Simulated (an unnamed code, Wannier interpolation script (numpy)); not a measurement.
**Spin Hall response of honeycomb sheet of Si**

How well does honeycomb sheet of Si turn a charge current into a spin current?

Calculated with the unnamed code; PBE, plane waves, spinors with spin–orbit coupling; Wannier interpolation.

**1. The structure**

The cell holds 2 atoms: 2 Si. Cell: a = 3.649 Å, b = 3.649 Å, c = 13.700 Å, α = 90.0°, β = 90.0°, γ = 120.0°. own sheet built from covalent radii, 13 A of vacuum; start for a relaxation. Vacuum lies along c.

 

**2. Coarse relaxation**

The built sheet is only a guess, so atoms and in-plane cell are relaxed first, cheaply: no spin–orbit coupling and a coarse mesh. The height of the cell is held.

The input, input.yaml:

```yaml
crystal:
  lattice:
    - [3.649, 0.0, 0.0]
    - [-1.8245, 3.160127, 0.0]
    - [0.0, 0.0, 13.7]
  atoms:
    - { symbol: Si, position: [0.33333333, 0.66666667, 0.52554745] }
    - { symbol: Si, position: [0.66666667, 0.33333333, 0.47445255] }
kpoints:
  mp_grid: { grid: [5, 5, 1] }
scf:
  occupations: { method: fermi_dirac, width: 0.05 }
  max_iter: 100
hamiltonian:
  xc: pbe
relax:
  adjacent_minimum: "off"
  f_tol: 0.05
  max_steps: 40
  cell: { fix: [c, alpha, beta] }
```

Command:

```
dft run input.yaml --threads 4 --pin off --max-ram 10240MiB --backend cpu --events-out ev --progress --plain --runs-dir out
```

Numbers of over 12 decimals in the logs are rounded to 6 here.

The log of the run:

```text
Engine: dft, x86_64-unknown-linux-gnu
Pseudopotentials: kind: paw
Pseudopotential: Si, paw, valence charge 4, recommended cutoff 420 eV (normal), Si.paw
Functional definition: PBE
  parameter kappa = 0.804
  parameter beta = 0.066725
  exchange = pbe_x(kappa = kappa, mu = beta*pi^2/3)
  correlation = pbe_c(beta = beta)
Crystal: 2 atoms, lattice volume = 157.979 Å³
[...]
P = ⅓ Tr σ = -0.0171 GPa (-0.171 kbar)
--- Relaxed structure (3 steps of the walk, 3 accepted, 1 SCFs on fresh bases) ---
  F+E_penalty+E_count = -1270.30303245 eV   max|allowed force component| = 3.576e-2 eV/Å   (the final SCF, on the basis selected at the relaxed cell)
  cell:  # Å, volume = 177.6693 Å³
    - [3.869729, 0, 0]
    - [-1.934865, 3.351284, 0]
    - [0, 0, 13.7]
  atoms:
    - { symbol: Si, position: [0.333333, 0.666667, 0.516877] }
    - { symbol: Si, position: [0.666667, 0.333333, 0.483123] }
[key lines of the parts left out:]
SCF converged after 4 iterations
Free energy (F): -1270.303032 eV
Fermi energy:    -2.140309 eV
```

It took 1.9 s on 4 threads of AMD EPYC 9R14 (Zen 4), shared host; peak memory 0.41 GiB; 3.5 s of CPU time.

The steps of the relaxation:

| step | energy less that of the first step (eV) | largest force component (eV/Å) | pressure (GPa) | volume (Å³) |
| --- | --- | --- | --- | --- |
| 1 | 0.0000 | 0.1292 | 2.61 | 157.98 |
| 2 | -0.2404 | 0.0932 | 0.37 | 173.99 |
| 3 | -0.2503 | 0.0354 | -0.03 | 177.67 |
| 4* | -0.2522 | 0.0358 | -0.02 | 177.67 |

Relaxation steps marked * repeat the geometry before them on a plane-wave basis chosen anew for their cell, so energy and pressure can jump there.

The run keeps the 12 symmetry operations that it works with, so distortions that break them were not tested.

| cell as run | before | after | change |
| --- | --- | --- | --- |
| a (Å) | 3.649 | 3.870 | +6.0 % |
| b (Å) | 3.649 | 3.870 | +6.0 % |

The atoms that moved most (Å, along periodic axes as changes of fractional coordinates times the final cell, across vacuum about the mean position):

| atom | dx | dy | dz | length |
| --- | --- | --- | --- | --- |
| Si1 | 0.000 | 0.000 | -0.119 | 0.119 |
| Si2 | 0.000 | 0.000 | 0.119 | 0.119 |

Final coordinates:

```cif
data_structure
_symmetry_space_group_name_H-M 'P 1'
_symmetry_Int_Tables_number 1
_cell_length_a 3.8697
_cell_length_b 3.8697
_cell_length_c 13.7000
_cell_angle_alpha 90.000
_cell_angle_beta 90.000
_cell_angle_gamma 120.000
_cell_volume 177.67
loop_
_atom_site_label
_atom_site_type_symbol
_atom_site_fract_x
_atom_site_fract_y
_atom_site_fract_z
_atom_site_occupancy
Si1 Si 0.33333 0.66667 0.51688 1
Si2 Si 0.66667 0.33333 0.48312 1
```

**3. Relaxation**

A finer mesh and a tighter force limit carry the relaxation on; a new start also renews the basis for the changed cell.

The input, input.yaml:

```yaml
crystal:
  lattice:
    - [3.8697293366, 0.0, 0.0]
    - [-1.9348646683, 3.3512839113, 0.0]
    - [0.0, 0.0, 13.7]
  atoms:
    - { symbol: Si, position: [0.3333333333, 0.6666666667, 0.5168774087] }
    - { symbol: Si, position: [0.6666666667, 0.3333333333, 0.4831225913] }
kpoints:
  mp_grid: { grid: [7, 7, 1] }
scf:
  occupations: { method: fermi_dirac, width: 0.05 }
  max_iter: 100
hamiltonian:
  xc: pbe
relax:
  adjacent_minimum: "off"
  f_tol: 0.01
  max_steps: 60
  cell: { fix: [c, alpha, beta] }
```

The log of the run:

```text
[...]
Crystal: 2 atoms, lattice volume = 177.669 Å³
Basis set: ecut = 420 eV, 3525 PW (Γ), exchange–correlation on 54×54×192 points (8 copies of the dense FFT grid, shifted against one another)
Bands: 8, of which v1, the nominal top of the filled ones, is band 4 counted from 1 (3 counted from 0)
Symmetry: 12 space group operations
[...]
k-points: 8 of 49
[...]
-0.000000      -0.003787      -0.000000
        0.000000      -0.000000       0.000121
  P = ⅓ Tr σ = -0.0025 GPa (-0.025 kbar)
--- Relaxed structure (3 steps of the walk, 3 accepted, 1 SCFs on fresh bases) ---
[...]
cell:  # Å, volume = 177.5600 Å³
    - [3.868538, 0.0, 0]
    - [-1.934269, 3.350253, 0]
    - [0, 0, 13.7]
  atoms:
    - { symbol: Si, position: [0.333333, 0.666667, 0.516416] }
    - { symbol: Si, position: [0.666667, 0.333333, 0.483584] }
[key lines of the parts left out:]
SCF converged after 4 iterations
Free energy (F): -1270.342613 eV
Fermi energy:    -2.116606 eV
```

It took 0.77 s on 4 threads; peak memory 0.42 GiB; 2.3 s of CPU time.

The steps of the relaxation:

| step | energy less that of the first step (eV) | largest force component (eV/Å) | pressure (GPa) | volume (Å³) |
| --- | --- | --- | --- | --- |
| 1 | 0.0000 | 0.0250 | -0.05 | 177.67 |
| 2 | -0.0001 | 0.0159 | -0.02 | 177.56 |
| 3 | -0.0002 | 0.0001 | 0.00 | 177.56 |
| 4* | -0.0002 | 0.0001 | 0.00 | 177.56 |

Relaxation steps marked * repeat the geometry before them on a plane-wave basis chosen anew for their cell, so energy and pressure can jump there.

The run keeps the 12 symmetry operations that it works with, so distortions that break them were not tested.

| cell as run | before | after | change |
| --- | --- | --- | --- |
| a (Å) | 3.870 | 3.869 | -0.0 % |
| b (Å) | 3.870 | 3.869 | -0.0 % |

The relaxed structure:

```xyz
2
Lattice="3.8685 0.0000 0.0000 -1.9343 3.3503 0.0000 0.0000 0.0000 13.7000" Properties=species:S:1:pos:R:3
Si    0.0000    2.2335    7.0749
Si    1.9343    1.1168    6.6251
```

The relaxations use PAW potentials, the runs below norm-conserving ones.

**4. SCF on spinors**

Without spin–orbit coupling the spin Hall conductivity of a non-magnetic crystal vanishes, so the run uses two-component states. It also sets the energy scale for the windows of the Wannier step. A path through the zone is solved too, as a test for the model.

The input, input.yaml:

```yaml
crystal:
  lattice:
    - [3.8685384961, 0.0, 0.0]
    - [-1.934269248, 3.3502526131, 0.0]
    - [0.0, 0.0, 13.7]
  atoms:
    - { symbol: Si, position: [0.3333333333, 0.6666666667, 0.5164158612] }
    - { symbol: Si, position: [0.6666666667, 0.3333333333, 0.4835841388] }
kpoints:
  mp_grid: { grid: [6, 6, 1] }
  band_path:
    path:
      - [0.0, 0.0, 0.0]
      - [0.5, 0.0, 0.0]
      - [0.3333333333, 0.3333333333, 0.0]
      - [0.0, 0.0, 0.0]
    npoints: 15
scf:
  occupations: { method: fermi_dirac, width: 0.05 }
  n_extra_bands: 10
  max_iter: 120
hamiltonian:
  xc: pbe
  pseudopotentials: { kind: nc_fr }
magnetization:
  noncollinear: true
  spin_orbit: true
basis:
  ecutwfc: 390.0
output:
  write_bands: true
  eigenvalues: true
checkpoint:
  write: ck
```

The log of the run:

```text
Warning: basis.ecutwfc = 390 eV is below the records' recommended 489.804952 eV, and the density's cutoff is lower with it unless basis.ecutrho_ratio is high enough to keep the records' density cutoff: compare with a run at a higher cutoff
[...]
non-collinear run that drives no moment, with spin-orbit: no starting moment large enough to seed its density (crystal.atoms[].spin), no starting occupations that ask for one, no magnetisation constraint and no magnetic field, so the semilocal B_xc is pinned to zero
Crystal: 2 atoms, lattice volume = 177.560 Å³
Basis set: ecut = 390 eV, 3105 PW (Γ)
Bands: 18, of which v1, the nominal top of the filled ones, is band 8 counted from 1 (7 counted from 0)
Symmetry: 12 space group operations + 12 with time reversal
[...]
k-points: 7 of 36
Projection manifold: j_resolved (fully-relativistic pseudo-atomic orbitals)
[...]
SCF iter   1: F=—  HF=-229.254917 eV  |F-HF|=—  |Δ(HF+E_count)|=         —  Δρ=2.16e-2  dr2=9.36e-1  dr2_m=0.00e0 (ungated)  ethr=3.10e-3  |M|=0.00e0 ∫|m|=0.00e0 μB  |m|>n=0.0e0 m-floor=0.0e0 τ_xc=0.0e0  β_m=1.00  ⟨swp⟩=9.7  Hψ=530  notcnv=0  defer=2
[...]
spin=Noncollinear: LDOS preconditioning applied to the charge; magnetization (m_x, m_y, m_z) channels mix plain (no charge-response kernel on spin).
SCF iter   2: F=—  HF=-228.952995 eV  |F-HF|=—  |Δ(HF+E_count)|=   3.02e-1  Δρ=4.09e-3  dr2=2.14e-2  dr2_m=0.00e0 (ungated)  ethr=3.10e-3  |M|=0.00e0 ∫|m|=0.00e0 μB  |m|>n=0.0e0 m-floor=0.0e0 τ_xc=0.0e0  β_m=1.00  ⟨swp⟩=3.1  Hψ=147  notcnv=0  defer=26
[...]
SCF iter   6: F=-228.961136 eV  HF=-228.961136 eV  |F-HF|=1.28e-8  |Δ(HF+E_count)|=   3.79e-7  Δρ=2.48e-6  dr2=9.01e-9  dr2_m=0.00e0 (ungated)  ethr=1.25e-9  |M|=0.00e0 ∫|m|=0.00e0 μB  |m|>n=0.0e0 m-floor=0.0e0 τ_xc=0.0e0  ⟨swp⟩=11.6  Hψ=384  notcnv=0
SCF 1 converged in 6 iterations: F = -228.961136 eV  dr2 = 9.01e-9
NSCF: frozen V_eff on 46 k-points
SCF converged after 6 iterations
Magnetization: |M| = 0.0000 μB,  M = (+0.0000, +0.0000, +0.0000) μB
Absolute magnetization: 0.0000 μB (∫|m|)
  site 0: m = (+0.0000, +0.0000, +0.0000) μB, |m| = 0.0000 μB  (R = 0.94 Å)
  site 1: m = (+0.0000, +0.0000, +0.0000) μB, |m| = 0.0000 μB  (R = 0.94 Å)
Free energy (F): -228.961136 eV
[...]
Internal energy: -228.953435 eV  (E = F + TS)
E sigma→0 (E₀):  -228.957285 eV
Entropy (-TS):   -0.007702 eV (-3.851 meV/atom)
Fermi energy:    -2.096946 eV
[...]
--- Band table (eV; the first three rows and the last of 7) ---
  k-point 0: bands = [... 4 lower, -3.3662, -3.3662, -3.3321, -3.3321, -0.2455, -0.2455, 0.4861, 0.4861, ... 6 higher]
  k-point 1: bands = [... 4 lower, -4.7448, -4.7448, -3.8235, -3.8235, 0.0076, 0.0076, 0.6638, 0.6638, ... 6 higher]
  k-point 2: bands = [... 4 lower, -4.4782, -4.4782, -3.9976, -3.9976, -0.8056, -0.8056, -0.0777, -0.0777, ... 6 higher]
  k-point 6: bands = [... 4 lower, -6.5605, -6.5605, -2.0977, -2.0977, -2.0962, -2.0962, 1.9297, 1.9297, ... 6 higher]
```

Run time: 2.6 s. Hardware: 4 threads; peak memory 0.57 GiB; 9.8 s of CPU time.

Numbers from this step:

- Fermi energy: -2.097 eV

The run, held to time reversal, converged; its Fermi energy lies at -2.10 eV on this program's zero.

The cutoff lies under the one recommended for these potentials, to save time; total energies need not be converged at it.

**5. Topological invariants**

The run restarts from the converged density, follows the filled states over planes of the zone, and reads parities where the symmetry of the state allows it.

input.yaml, the sections that differ from step 4:

```yaml
kpoints:
  mp_grid: { grid: [6, 6, 1] }
checkpoint:
  read: ck
output:
  topological_invariants: true
# crystal, scf, hamiltonian, magnetization, basis: as in step 4
```

The log of the run:

```text
[...]
Crystal: 2 atoms, lattice volume = 177.560 Å³
Basis set: ecut = 390 eV, 3105 PW (Γ)
Bands: 18, of which v1, the nominal top of the filled ones, is band 8 counted from 1 (7 counted from 0)
[... 1 set-up line left out ...]
[...]
k-points: 7 of 36
[...]
smallest direct gap kept (no minimum is searched for): 0.0015 eV, known to 1.5e-4 eV, at k = (0.3333, 0.3333, 0.0000) in reciprocal vectors
  plane       ν
  k3 = 0      –   in a cell that reaches it, or an image of one, bands 8 and 9 are not found separated: smallest gap kept 0.0015 eV, known to 1.5e-4 eV, at k = (0.3333, 0.3333, 0.0000) in reciprocal vectors
[key lines of the parts left out:]
Converged-ψ floor refinement (derivative, response, wavefunction or occupation consumer): ⟨swp⟩=5.4  Hψ=787  notcnv=0
SCF converged after 2 iterations
Magnetization: |M| = 0.0000 μB,  M = (+0.0000, +0.0000, +0.0000) μB
Free energy (F): -228.961136 eV
Fermi energy:    -2.096881 eV
```

Elapsed: 2.4 s, on 4 threads; peak memory 0.56 GiB; 8 s of CPU time.

Planes of the zone:

| normal | place | result |
| --- | --- | --- |
| b3 | centre | bands touch or are unresolved |

Odd-parity filled bands at the time-reversal-invariant points:

| k | odd bands |
| --- | --- |
| (0.0, 0.0, 0.0) | 2 |
| (0.0, 0.5, 0.0) | 4 |
| (0.5, 0.0, 0.0) | 4 |
| (0.5, 0.5, 0.0) | 4 |

The lowest 8 bands and the next ones touch, or come too close for this mesh to tell, so no index of the whole zone is read.

**6. The Wannier set**

The dense sums are done on a tight-binding model made from this coarse mesh. The frozen window covers the Fermi energy, where the model has to be best; the outer window reaches high to give the trial orbitals states to project on.

Trial orbitals: Si 3s and Si 3p (16 spinor functions). The windows are counted from the Fermi energy of the run before: outer to 11.6 eV above it, frozen to 2.6 eV.

input.yaml, as its differences from that of step 5:

```diff
@@ -24,3 +24,8 @@
   read: ck
+  post_process_only: true
 output:
-  topological_invariants: true
+  wannier:
+    kmesh: [4, 4, 1]
+    projections: [{ species: Si, l: s, shell: 3 }, { species: Si, l: p, shell: 3 }]
+    seedname: w
+    disentanglement: { window: [-14.18, 9.54], frozen_window: [-14.18, 0.54] }
```

The log of the run:

```text
[...]
Crystal: 2 atoms, lattice volume = 177.560 Å³
Basis set: ecut = 390 eV, 3105 PW (Γ)
Bands: 18, of which v1, the nominal top of the filled ones, is band 8 counted from 1 (7 counted from 0)
[... 1 set-up line left out ...]
[...]
k-points: 7 of 36
Projection manifold: j_resolved (fully-relativistic pseudo-atomic orbitals)
[...]
SCF 1: post-processed at a frozen density
[...]
the Wannier pass solved 7 of the 16 points of its mesh, and has the states at the others by symmetry: states obtained by the crystal's operations at points that were solved too leave a residual of 3.29e-13 eV (read by the count's bands and the next), within 1.11e-5 eV
[...]
post-processed at a frozen density (a non-self-consistent diagonalisation pass)
Frozen density: held to its close (this run's Kohn–Sham map moves it by 1.041 times the closing residual that it is held to, a close tighter than 2.5e-8 e/Å³ being held as that figure; up to 4 times is held)
Magnetization: |M| = 0.0000 μB,  M = (+0.0000, +0.0000, +0.0000) μB
Absolute magnetization: 0.0000 μB (∫|m|)
  site 0: m = (+0.0000, +0.0000, +0.0000) μB, |m| = 0.0000 μB  (R = 0.94 Å)
  site 1: m = (+0.0000, +0.0000, +0.0000) μB, |m| = 0.0000 μB  (R = 0.94 Å)
Free energy (F): -228.961136 eV
[...]
Internal energy: -228.953435 eV  (E = F + TS)
E sigma→0 (E₀):  -228.957285 eV
Entropy (-TS):   -0.007702 eV (-3.851 meV/atom)
Fermi energy:    -2.096946 eV
[...]
--- Band table (eV; the first three rows and the last of 7) ---
  k-point 0: bands = [... 4 lower, -3.3662, -3.3662, -3.3321, -3.3321, -0.2455, -0.2455, 0.4861, 0.4861, ... 6 higher]
  k-point 1: bands = [... 4 lower, -4.7448, -4.7448, -3.8235, -3.8235, 0.0076, 0.0076, 0.6638, 0.6638, ... 6 higher]
  k-point 2: bands = [... 4 lower, -4.4782, -4.4782, -3.9976, -3.9976, -0.8056, -0.8056, -0.0777, -0.0777, ... 6 higher]
  k-point 6: bands = [... 4 lower, -6.5605, -6.5605, -2.0977, -2.0977, -2.0962, -2.0962, 1.9297, 1.9297, ... 6 higher]
```

Wall time 6.9 s (4 threads); peak memory 0.59 GiB.

The run wrote the overlaps, projections and energies for the next step.

**7. Interpolation on dense meshes**

Now the model is summed over the zone. Several meshes show the convergence; the finer ones use the symmetry of the state to skip equivalent points.

A script picks the subspace from the projections, lowers the spread by a short descent, and takes spin and orbital operators from the orthonormalised projections. Pairs of states closer than 0.02 eV are damped in the spin and orbital sums (the key broadening serves the optics alone). Meshes are rounded to multiples of the Wannier mesh, and the results are averaged over the point group, which imposes its zeros and equalities. The tops of the windows are set anew from the energies on the Wannier mesh. The cell holds 13.7 Å along the normal, vacuum included. Logs give S/cm of that cell; tables and results give the sheet's conductance, and components with a current or field along the normal have no meaning.

The input, berry.in:

```
seed = w
model = projections
fermi_energy = -2.09695
temperature = 100
threads = 4
electrons = 8
meshes = 48 48 1  104 104 1  156 156 1
reduce_mesh = true
outer_window = -14.18 9.05
frozen_window = -14.18 0.79
subspace_iterations = 15
spread_steps = 150
start = atomic
broadening = 0.2
bands_file = bands.tsv
path = 0 0 0  0.5 0 0  0.33333333 0.33333333 -0  0 0 0
check_window = 1.5
```

Command:

```
python berry.py berry.in
```

The log of the run:

```text
Wannier interpolation of Berry-phase quantities

 bands 40, functions 16, k-points 16 (4 4 1), neighbours 8
 states in the outer window: 32 to 38; frozen: 10 to 12
 subspace: Omega_I = 26.4261 A^2 after 15 iterations; least singular value of the projections 2.28e-01; spread descent 34 steps; share on the trial orbitals 0.9633
 total spread 34.3957 A^2
   n      centre (A)                     spread (A^2)
   1    0.0000    2.3031    6.4737     2.0281
   2    0.0000    2.3031    6.4737     2.0281
   3    1.9343    1.0472    7.2263     2.0281
   4    1.9343    1.0472    7.2263     2.0281
   5    0.0000    2.6981    7.6269     1.9505
   6    0.0000    2.6981    7.6269     1.9505
[...]
sums are averaged over 24 operations of the point group (12 with time reversal)
 Fermi level of the model for 8 electrons at 100 K: -2.3036 eV (-207 meV from the typed one)

 bands on the path within 1.5 eV of the Fermi level: miss against the run's own, r.m.s. 68.4 meV, largest 236 meV (274 levels)
 model ready after 0 s

 anomalous Hall conductivity at the Fermi level (S/cm)
   mesh            T = 0: yz          zx          xy    |  T: yz          zx          xy       seconds   points summed
   48   48    1          0.0         0.0         0.0  |         0.0         0.0         0.0       0.3      2304
  104  104    1          0.0         0.0         0.0  |         0.0         0.0         0.0       0.2      1120
  156  156    1          0.0         0.0         0.0  |         0.0         0.0         0.0       0.3      2352
 mesh 48 48 1: spin Hall z:xy x:yz y:zx       3.5       0.2       0.2; orbital    -165.2     248.7     165.1; Nernst   0.000   0.000   0.000
 mesh 104 104 1: spin Hall z:xy x:yz y:zx       1.3       0.2       0.2; orbital    -174.8     242.9     158.4; Nernst   0.000   0.000   0.000
 mesh 156 156 1: spin Hall z:xy x:yz y:zx       1.3       0.2       0.2; orbital    -174.8     242.9     158.5; Nernst   0.000   0.000   0.000
 largest part removed by the averaging on the shifted mesh 48 48 1 (noise of model and mesh): ahc 0, shc 1, ohc 39

 at the Fermi level, T = 100 K: states below 8.000, density of states 0.001 /eV a cell
[...]
plasma energies xx yy zz (eV):    0.064    0.064    0.000
[...]
spin Hall conductivity ((hbar/e) S/cm); rows current, columns field
   x         0.0        0.0        0.0
             0.0        0.0        0.2
             0.0       -0.2        0.0
   y         0.0        0.0       -0.2
             0.0        0.0        0.0
             0.2        0.0        0.0
   z         0.0        1.3        0.0
            -1.3        0.0        0.0
             0.0        0.0        0.0
 orbital (atom-centred) Hall conductivity ((hbar/e) S/cm); rows current, columns field
   x       198.0        0.0        0.0
             0.0     -198.0      242.9
             0.0     -158.5        0.0
   y         0.0     -198.0     -242.9
          -198.0        0.0        0.0
           158.5        0.0        0.0
   z         0.0     -174.8        0.0
           174.8        0.0        0.0
             0.0        0.0        0.0
[...]
done after 1 s
```

Run time: 1.5 s. Hardware: 4 threads; peak memory 0.09 GiB; 3.7 s of CPU time.

The model misses the run's bands near the Fermi energy by more than 50 meV r.m.s. or 400 meV, so its sums are not taken as properties.

Read from the output:

```yaml
least_singular_value_of_the_projections: 0.2280
miss_along_the_path_near_the_fermi_energy_r_m_s: 0.06845 eV
miss_along_the_path_near_the_fermi_energy_largest: 0.2363 eV
```

**8. Outcome**

```yaml
hall_conductivities: none obtained
```

What this shows: No Hall value is taken from this chain: the model missed its limits, as told above.

[Logs and program files are shortened in this print: banners, set-up blocks, solver, clock and traceback lines can be left out without a mark of their own.]

[Logs are printed without paths, hosts, clocks, repeated set-up lines and the standing remarks that a program may print on its own settings, such as how far it seeks lower states.]

[Hosts, paths, dates, database ids (printed as entryN), source tags and the programs' standing remarks are cut or masked in the printed files.]

[Where a cell is said to come from a database of computed structures, the database is the Materials Project.]

[Lattice constants of own cells that a recipe calls measured were typed without a cited source.]
